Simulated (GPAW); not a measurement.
# Work function of O/Cu(100) at several levels

Aim: the work function of both faces of O/Cu(100), and its spread over functionals and bases.

Method: GPAW, PAW setups; slab in vacuum, relaxation, in the first sound run; inputs show where later runs differ, in GPAW 26.7.0.

This is a report of a sequence of runs, with most program output left out.

### Step 1. Starting point

The cell holds 5 atoms: 4 Cu and 1 O. Its edges and angles: a = 2.553 Å, b = 2.553 Å, c = 22.229 Å, α = 90.0°, β = 90.0°, γ = 90.0°. Vacuum lies along c.

### Step 2. Relaxing the atoms

Forces are removed first; all later runs use this geometry. The lowest 2 atoms are held at bulk positions and keep their forces.

Contents of run.py:

```python
import json
import numpy as np
from ase import Atoms
from ase.constraints import FixAtoms
from ase.optimize import BFGS
from gpaw import GPAW, PW

slab = Atoms(
    ['Cu', 'Cu', 'Cu', 'Cu', 'O'],
    positions=[
        [1.27633, 1.27633, 8.00000],
        [0.00000, 0.00000, 9.80500],
        [1.27633, 1.27633, 11.61000],
        [0.00000, 0.00000, 13.41500],
        [1.27633, 1.27633, 14.22886]],
    cell=[[2.55266, 0.0, 0.0], [0.0, 2.55266, 0.0], [0.0, 0.0, 22.22886]],
    pbc=[True, True, False])

slab.calc = GPAW(mode=PW(500), xc='PBE', kpts={'size': (12, 12, 1), 'gamma': True},
                 occupations={'name': 'fermi-dirac', 'width': 0.1}, nbands='160%',
                 convergence={'density': 1e-05}, maxiter=200,
                 poissonsolver={'dipolelayer': 'xy'},
                 symmetry={'tolerance': 1e-3, 'extra_ids': [1, 1, 0, 0, 0]}, txt='slab.txt')
result = {}
slab.set_constraint(FixAtoms([0, 1]))
path = []
opt = BFGS(slab, maxstep=0.2)
opt.attach(lambda: path.append((slab.get_potential_energy(), slab.positions.tolist(), slab.get_forces().tolist())))
result['relaxed'] = bool(opt.run(fmax=0.03, steps=40))
result['path'] = path
energy = slab.get_potential_energy()
fermi = slab.calc.get_fermi_level()
v = slab.calc.get_electrostatic_potential().mean((0, 1)) - fermi
n = slab.calc.get_pseudo_density().mean((0, 1))
L = slab.cell[2, 2]
z = np.arange(len(v)) * L / len(v)
low, high = slab.positions[:, 2].min(), slab.positions[:, 2].max()
below, above = np.interp([low - 5.8, high + 5.8], z, v)
slopes = [np.interp(x, z, np.gradient(v, z)) for x in (low - 5.8, high + 5.8)]
eps = np.array([[slab.calc.get_eigenvalues(k, s) for k in range(len(slab.calc.get_ibz_k_points()))]
                for s in range(slab.calc.get_number_of_spins())]) - fermi
top, bottom = eps[eps < 0].max(), eps[eps > 0].min()
dipole = slab.get_dipole_moment()[2]
print(f'energy {energy:.4f} eV, Fermi level {fermi:.4f} eV, dipole {dipole:.5f} e A')
print(f'potential 5.8 A off the faces, from the Fermi level: lower {below:.4f} eV, upper {above:.4f} eV')
print(f'slope of the potential there: lower {slopes[0]:.5f}, upper {slopes[1]:.5f} eV/A')
print(f'nearest levels on the mesh: {top:.4f} and {bottom:.4f} eV')
print('magnetic moment', round(slab.get_magnetic_moment(), 3))
result.update(energy=energy, fermi=fermi, dipole=dipole, below=below, above=above, slopes=slopes, edges=[top, bottom],
              z=z.tolist(), v=v.tolist(), n=n.tolist(), positions=slab.positions.tolist(),
              forces=slab.get_forces(apply_constraint=False).tolist(), moments=slab.get_magnetic_moments().tolist())
json.dump(result, open('result.json', 'w'))
```

Run with:

```
$ OMP_NUM_THREADS=1 OPENBLAS_NUM_THREADS=1 python run.py
```

Run time: 22 min. Hardware: 1 thread of Arm Neoverse V1, shared host; peak memory 0.26 GiB.

This run has no spin polarisation, although Cu can carry a moment.

Step by step:

| step | energy less that of the first step (eV) | largest force (eV/Å) |
| --- | --- | --- |
| 1 | 0.0000 | 1.2242 |
| 2 | -0.0290 | 1.0797 |
| 3 | -0.1294 | 0.1924 |
| 4 | -0.1318 | 0.1187 |
| 5 | -0.1332 | 0.1502 |
| 6 | -0.1364 | 0.2071 |
| 7 | -0.1419 | 0.2715 |
| 8 | -0.1484 | 0.2765 |
| 9 | -0.1513 | 0.2009 |
| 10 | -0.1520 | 0.1320 |
| 11 | -0.1520 | 0.1216 |
| 12 | -0.1522 | 0.0907 |
| 13 | -0.1525 | 0.0416 |
| 14 | -0.1528 | 0.0215 |

The atoms that moved most (Å):

| atom | dx | dy | dz | length |
| --- | --- | --- | --- | --- |
| Cu4 | 0.000 | 0.000 | 0.297 | 0.297 |
| O5 | 0.000 | 0.000 | 0.085 | 0.085 |

Final coordinates:

```xyz
5
Lattice="2.5527 0.0000 0.0000 0.0000 2.5527 0.0000 0.0000 0.0000 22.2289" Properties=species:S:1:pos:R:3
Cu    1.2763    1.2763    8.0000
Cu    0.0000    0.0000    9.8050
Cu    1.2763    1.2763   11.6118
Cu    0.0000    0.0000   13.7125
O     1.2763    1.2763   14.3140
```

Numbers from this step:

```
dipole along the normal                    : -0.05734 e·Å
levels nearest the Fermi level on the mesh : -0.05852, 0.01593 eV from the Fermi level
upper work function                        : 6.039 eV
lower work function                        : 4.461 eV
```

Table of electrostatic potential energy of an electron (without an applied field's), less the Fermi level, planar mean by z:

z (Å), electrostatic potential energy of an electron (without an applied field's), less the Fermi level, planar mean (eV) and a bar from the least value:
```
      0.0        5.3 #############################
      0.5        4.5 ############################
      1.0        4.5 ############################
      1.5        4.5 ############################
      2.0        4.5 ############################
      2.5        4.5 ############################
      3.0        4.5 ############################
      3.5        4.5 ############################
      4.0        4.5 ############################
      4.5        4.5 ############################
      5.0        4.4 ############################
      5.5        4.4 ############################
      6.0        4.2 ############################
      6.5        3.7 ###########################
      7.0        1.6 #########################
      7.5       -5.7 ################
      8.0      -15.8 ####
      8.5       -6.0 ################
      9.0       -1.9 ####################
      9.5      -11.2 #########
     10.0      -13.9 ######
     10.5       -2.9 ###################
     11.0       -3.9 ##################
     11.5      -15.1 #####
     12.0       -8.8 ############
     12.5       -0.5 ######################
     13.0       -2.4 ####################
     13.5      -14.6 #####
     14.0      -19.1 
     14.5      -11.3 #########
     15.0        3.1 ###########################
     15.5        5.6 #############################
     16.0        6.0 ##############################
     16.5        6.0 ##############################
     17.0        6.0 ##############################
     17.5        6.0 ##############################
     18.0        6.0 ##############################
     18.5        6.0 ##############################
     19.0        6.0 ##############################
     19.5        6.0 ##############################
     20.0        6.0 ##############################
     20.5        6.0 ##############################
     21.0        6.0 ##############################
     21.5        6.0 ##############################
     22.0        5.7 ##############################
```

The pseudo valence density, planar mean oscillates, so the rows of the table below give means over windows of 1.85 Å about each position, cut where the curve ends. Its maxima inside the range that stand out by 2 % of the span (Å: e/Å³): 8.0: 2.10, 9.8: 2.12, 11.7: 2.07, 13.7: 2.33. Its minima: 8.9: 0.304, 10.7: 0.307, 12.6: 0.199.

Pseudo valence density, planar mean against z; means over each step:

| z (Å) | pseudo valence density, planar mean (e/Å³) |
| --- | --- |
| 2.78 | 5.8e-6 |
| 4.63 | 5.4e-4 |
| 6.48 | 0.0671 |
| 8.33 | 0.915 |
| 10.18 | 0.925 |
| 12.03 | 0.867 |
| 13.88 | 1.30 |
| 15.73 | 0.0737 |
| 17.58 | 9.0e-5 |

The relaxation lowered the energy of the cell by 0.153 eV (energies extrapolated to zero smearing; the optimiser's log prints free energies). The largest force left on a free atom is 0.022 eV/Å.

### Step 3. Plane waves, PBE

With the geometry fixed, the planar mean of the potential gives the vacuum level on each side.

This step: GPAW, PAW setups; slab in vacuum (GPAW 26.7.0).

run.py: that of step 2 with these lines changed.

```diff
@@ -3,4 +3,2 @@
 from ase import Atoms
-from ase.constraints import FixAtoms
-from ase.optimize import BFGS
 from gpaw import GPAW, PW
@@ -12,5 +10,5 @@
         [0.00000, 0.00000, 9.80500],
-        [1.27633, 1.27633, 11.61000],
-        [0.00000, 0.00000, 13.41500],
-        [1.27633, 1.27633, 14.22886]],
+        [1.27633, 1.27633, 11.61179],
+        [-0.00000, 0.00000, 13.71249],
+        [1.27633, 1.27633, 14.31403]],
     cell=[[2.55266, 0.0, 0.0], [0.0, 2.55266, 0.0], [0.0, 0.0, 22.22886]],
@@ -22,10 +20,4 @@
                  poissonsolver={'dipolelayer': 'xy'},
-                 symmetry={'tolerance': 1e-3, 'extra_ids': [1, 1, 0, 0, 0]}, txt='slab.txt')
+                 symmetry={'tolerance': 1e-3}, txt='slab.txt')
 result = {}
-slab.set_constraint(FixAtoms([0, 1]))
-path = []
-opt = BFGS(slab, maxstep=0.2)
-opt.attach(lambda: path.append((slab.get_potential_energy(), slab.positions.tolist(), slab.get_forces().tolist())))
-result['relaxed'] = bool(opt.run(fmax=0.03, steps=40))
-result['path'] = path
 energy = slab.get_potential_energy()
```

Run time: 2.5 min. Hardware: 1 thread; peak memory 0.25 GiB.

Numbers from this step:

| Quantity | Value |
| --- | --- |
| dipole along the normal | -0.05736 e·Å |
| levels nearest the Fermi level on the mesh | -0.05849, 0.01592 eV from the Fermi level |

The electrostatic potential energy of an electron (without an applied field's), less the Fermi level, planar mean oscillates, so the rows of the table below give means over windows of 1 Å about each position, cut where the curve ends. Its maxima inside the range that stand out by 2 % of the span (Å: eV): 8.9: -1.59, 10.7: -1.58, 12.7: -0.0773, 18.4: 6.04. Its minima: 8.0: -15.8, 9.8: -16.2, 11.6: -15.9, 14.2: -19.7.

Table of electrostatic potential energy of an electron (without an applied field's), less the Fermi level, planar mean by z; means over each step:

| z (Å) | electrostatic potential energy of an electron (without an applied field's), less the Fermi level, planar mean (eV) |
| --- | --- |
| 0 | 4.76 |
| 1 | 4.46 |
| 2 | 4.46 |
| 3 | 4.46 |
| 4 | 4.46 |
| 5 | 4.43 |
| 6 | 4.17 |
| 7 | 0.797 |
| 8 | -11.8 |
| 9 | -4.26 |
| 10 | -11.2 |
| 11 | -5.88 |
| 12 | -8.75 |
| 13 | -4.27 |
| 14 | -17.9 |
| 15 | 1.11 |
| 16 | 5.91 |
| 17 | 6.04 |
| 18 | 6.04 |
| 19 | 6.04 |
| 20 | 6.04 |
| 21 | 6.04 |
| 22 | 5.90 |

The pseudo valence density, planar mean oscillates, so the rows of the table below give means over windows of 1.85 Å about each position, cut where the curve ends. Its maxima inside the range that stand out by 2 % of the span (Å: e/Å³): 8.0: 2.10, 9.8: 2.12, 11.7: 2.07, 13.7: 2.33. Its minima: 8.9: 0.304, 10.7: 0.307, 12.6: 0.199.

Table of pseudo valence density, planar mean by z; means over each step:

z (Å), pseudo valence density, planar mean (e/Å³) and a bar:
```
     2.78       0.00 
     4.63       0.00 
     6.48       0.07 ##
     8.33       0.92 #####################
    10.18       0.92 #####################
    12.03       0.87 ####################
    13.88       1.30 ##############################
    15.73       0.07 ##
    17.58       0.00
```

Force by atom:

| atom | x (eV/Å) | y (eV/Å) | z (eV/Å) | size |
| --- | --- | --- | --- | --- |
| Cu1 | 0.0000 | 0.0000 | 0.0421 | 0.0421 |
| Cu2 | 0.0000 | 0.0000 | -0.0768 | 0.0768 |
| Cu3 | 0.0000 | 0.0000 | -0.0024 | 0.0024 |
| Cu4 | 0.0000 | 0.0000 | 0.0215 | 0.0215 |
| O5 | 0.0000 | 0.0000 | -0.0129 | 0.0129 |

The potential is flat to 9.6e-4 eV/Å where it is read, so the vacuum is wide enough.

### Step 4. Self-consistent run: xc = "RPBE"

The same geometry under RPBE, to see how far the functional moves the levels against the vacuum.

run.py: that of step 3 with these lines changed.

```diff
@@ -16,3 +16,3 @@
 
-slab.calc = GPAW(mode=PW(500), xc='PBE', kpts={'size': (12, 12, 1), 'gamma': True},
+slab.calc = GPAW(mode=PW(500), xc='RPBE', kpts={'size': (12, 12, 1), 'gamma': True},
                  occupations={'name': 'fermi-dirac', 'width': 0.1}, nbands='160%',
```

It took 2.1 min on 1 thread; peak memory 0.25 GiB.

Numbers from this step:

- dipole along the normal: -0.05749 e·Å
- levels nearest the Fermi level on the mesh: -0.06407, 0.01734 eV from the Fermi level
- upper work function: 5.864 eV
- lower work function: 4.282 eV

Table of electrostatic potential energy of an electron (without an applied field's), less the Fermi level, planar mean by z:

| z (Å) | electrostatic potential energy of an electron (without an applied field's), less the Fermi level, planar mean (eV) |
| --- | --- |
| 0.0 | 5.07 |
| 0.5 | 4.28 |
| 1.0 | 4.28 |
| 1.5 | 4.28 |
| 2.0 | 4.28 |
| 2.5 | 4.28 |
| 3.0 | 4.28 |
| 3.5 | 4.28 |
| 4.0 | 4.28 |
| 4.5 | 4.27 |
| 5.0 | 4.26 |
| 5.5 | 4.21 |
| 6.0 | 4.05 |
| 6.5 | 3.48 |
| 7.0 | 1.47 |
| 7.5 | -5.81 |
| 8.0 | -15.9 |
| 8.5 | -6.17 |
| 9.0 | -2.10 |
| 9.5 | -11.3 |
| 10.0 | -14.0 |
| 10.5 | -3.02 |
| 11.0 | -4.07 |
| 11.5 | -15.3 |
| 12.0 | -8.96 |
| 12.5 | -0.655 |
| 13.0 | -2.56 |
| 13.5 | -14.7 |
| 14.0 | -19.2 |
| 14.5 | -11.5 |
| 15.0 | 2.97 |
| 15.5 | 5.39 |
| 16.0 | 5.78 |
| 16.5 | 5.85 |
| 17.0 | 5.86 |
| 17.5 | 5.86 |
| 18.0 | 5.86 |
| 18.5 | 5.86 |
| 19.0 | 5.86 |
| 19.5 | 5.86 |
| 20.0 | 5.86 |
| 20.5 | 5.86 |
| 21.0 | 5.86 |
| 21.5 | 5.86 |
| 22.0 | 5.57 |

The pseudo valence density, planar mean oscillates, so the rows of the table below give means over windows of 1.85 Å about each position, cut where the curve ends. Its maxima inside the range that stand out by 2 % of the span (Å: e/Å³): 8.0: 2.10, 9.8: 2.12, 11.7: 2.07, 13.7: 2.33. Its minima: 8.9: 0.303, 10.7: 0.306, 12.6: 0.198.

Pseudo valence density, planar mean against z; means over each step:

| z (Å) | pseudo valence density, planar mean (e/Å³) |
| --- | --- |
| 2.78 | 6.8e-6 |
| 4.63 | 5.7e-4 |
| 6.48 | 0.0668 |
| 8.33 | 0.915 |
| 10.18 | 0.925 |
| 12.03 | 0.867 |
| 13.88 | 1.30 |
| 15.73 | 0.0735 |
| 17.58 | 9.7e-5 |

Force by atom:

| atom | x (eV/Å) | y (eV/Å) | z (eV/Å) | size |
| --- | --- | --- | --- | --- |
| Cu1 | 0.000 | 0.000 | -0.175 | 0.175 |
| Cu2 | 0.000 | 0.000 | -0.077 | 0.077 |
| Cu3 | 0.000 | 0.000 | 0.054 | 0.054 |
| Cu4 | 0.000 | 0.000 | -0.098 | 0.098 |
| O5 | 0.000 | 0.000 | 0.269 | 0.269 |

The upper face's work function is 5.864 eV, against 6.039 eV in the first plane-wave PBE run at this geometry.

### Step 5. Self-consistent run: xc = "LDA"

The same geometry under LDA, to see how far the functional moves the levels against the vacuum.

run.py: that of step 4 with these lines changed.

```diff
@@ -16,3 +16,3 @@
 
-slab.calc = GPAW(mode=PW(500), xc='RPBE', kpts={'size': (12, 12, 1), 'gamma': True},
+slab.calc = GPAW(mode=PW(500), xc='LDA', kpts={'size': (12, 12, 1), 'gamma': True},
                  occupations={'name': 'fermi-dirac', 'width': 0.1}, nbands='160%',
```

Run time: 2.3 min. Hardware: 1 thread; peak memory 0.25 GiB.

Numbers from this step:

* dipole along the normal: -0.06071 e·Å
* levels nearest the Fermi level on the mesh: -0.04776, 0.01162 eV from the Fermi level
* upper work function: 6.488 eV
* lower work function: 4.816 eV

The upper face's work function is 6.488 eV, against 6.039 eV in the first plane-wave PBE run at this geometry.

### Step 6. Self-consistent run: xc = "revPBE"

The same geometry under revPBE, to see how far the functional moves the levels against the vacuum.

run.py: that of step 5 with these lines changed.

```diff
@@ -16,3 +16,3 @@
 
-slab.calc = GPAW(mode=PW(500), xc='LDA', kpts={'size': (12, 12, 1), 'gamma': True},
+slab.calc = GPAW(mode=PW(500), xc='revPBE', kpts={'size': (12, 12, 1), 'gamma': True},
                  occupations={'name': 'fermi-dirac', 'width': 0.1}, nbands='160%',
```

Wall time 2.3 min (1 thread); peak memory 0.25 GiB.

This step gave:

* dipole along the normal: -0.05724 e·Å
* levels nearest the Fermi level on the mesh: -0.06392, 0.01714 eV from the Fermi level
* upper work function: 5.879 eV
* lower work function: 4.304 eV

The electrostatic potential energy of an electron (without an applied field's), less the Fermi level, planar mean oscillates, so the rows of the table below give means over windows of 1 Å about each position, cut where the curve ends. Its maxima inside the range that stand out by 2 % of the span (Å: eV): 8.9: -1.72, 10.7: -1.70, 12.7: -0.207, 18.4: 5.88. Its minima: 8.0: -15.9, 9.8: -16.3, 11.6: -16.0, 14.2: -19.8.

Table of electrostatic potential energy of an electron (without an applied field's), less the Fermi level, planar mean by z; means over each step:

| z (Å) | electrostatic potential energy of an electron (without an applied field's), less the Fermi level, planar mean (eV) |
| --- | --- |
| 0 | 4.60 |
| 1 | 4.31 |
| 2 | 4.30 |
| 3 | 4.30 |
| 4 | 4.30 |
| 5 | 4.28 |
| 6 | 4.01 |
| 7 | 0.661 |
| 8 | -11.9 |
| 9 | -4.38 |
| 10 | -11.3 |
| 11 | -6.00 |
| 12 | -8.86 |
| 13 | -4.39 |
| 14 | -17.9 |
| 15 | 0.984 |
| 16 | 5.75 |
| 17 | 5.88 |
| 18 | 5.88 |
| 19 | 5.88 |
| 20 | 5.88 |
| 21 | 5.88 |
| 22 | 5.74 |

The upper face's work function is 5.879 eV, against 6.039 eV in the first plane-wave PBE run at this geometry.

### Step 7. Self-consistent run: xc = "vdW-DF2"

The same geometry under vdW-DF2, to see how far the functional moves the levels against the vacuum (the van der Waals functionals take revPBE setups).

run.py: that of step 6 with these lines changed.

```diff
@@ -16,3 +16,3 @@
 
-slab.calc = GPAW(mode=PW(500), xc='revPBE', kpts={'size': (12, 12, 1), 'gamma': True},
+slab.calc = GPAW(mode=PW(500), xc='vdW-DF2', kpts={'size': (12, 12, 1), 'gamma': True},
                  occupations={'name': 'fermi-dirac', 'width': 0.1}, nbands='160%',
```

The job ended after 3.6 min (1 thread; peak memory 0.37 GiB).

Numbers from this step:

| Item | Value |
| --- | --- |
| dipole along the normal | -0.06263 e·Å |
| levels nearest the Fermi level on the mesh | -0.005658, 0.01716 eV from the Fermi level |
| upper work function | 6.578 eV |
| lower work function | 4.853 eV |

The electrostatic potential energy of an electron (without an applied field's), less the Fermi level, planar mean oscillates, so the rows of the table below give means over windows of 1 Å about each position, cut where the curve ends. Its maxima inside the range that stand out by 2 % of the span (Å: eV): 8.9: -1.86, 10.7: -1.83, 12.7: -0.339, 18.4: 6.58. Its minima: 8.0: -15.8, 9.8: -16.3, 11.6: -16.0, 14.2: -19.4.

Electrostatic potential energy of an electron (without an applied field's), less the Fermi level, planar mean against z; means over each step:

z (Å), electrostatic potential energy of an electron (without an applied field's), less the Fermi level, planar mean (eV) and a bar from the least value:
```
        0        5.2 ############################
        1        4.9 ############################
        2        4.9 ############################
        3        4.9 ############################
        4        4.8 ############################
        5        4.8 ############################
        6        4.5 ###########################
        7        0.9 #######################
        8      -11.8 #######
        9       -4.5 ################
       10      -11.4 ########
       11       -6.1 ##############
       12       -8.9 ###########
       13       -4.5 ################
       14      -17.6 
       15        1.5 ########################
       16        6.4 ##############################
       17        6.6 ##############################
       18        6.6 ##############################
       19        6.6 ##############################
       20        6.6 ##############################
       21        6.6 ##############################
       22        6.4 ##############################
```

The upper face's work function is 6.578 eV, against 6.039 eV in the first plane-wave PBE run at this geometry.

(Continued in part 2 of 2.)

[Logs are printed without paths, hosts, clocks, repeated set-up lines and the standing remarks that a program may print on its own settings, such as how far it seeks lower states.]

[Hosts, paths, dates, database ids (printed as entryN), source tags and the programs' standing remarks are cut or masked in the printed files.]
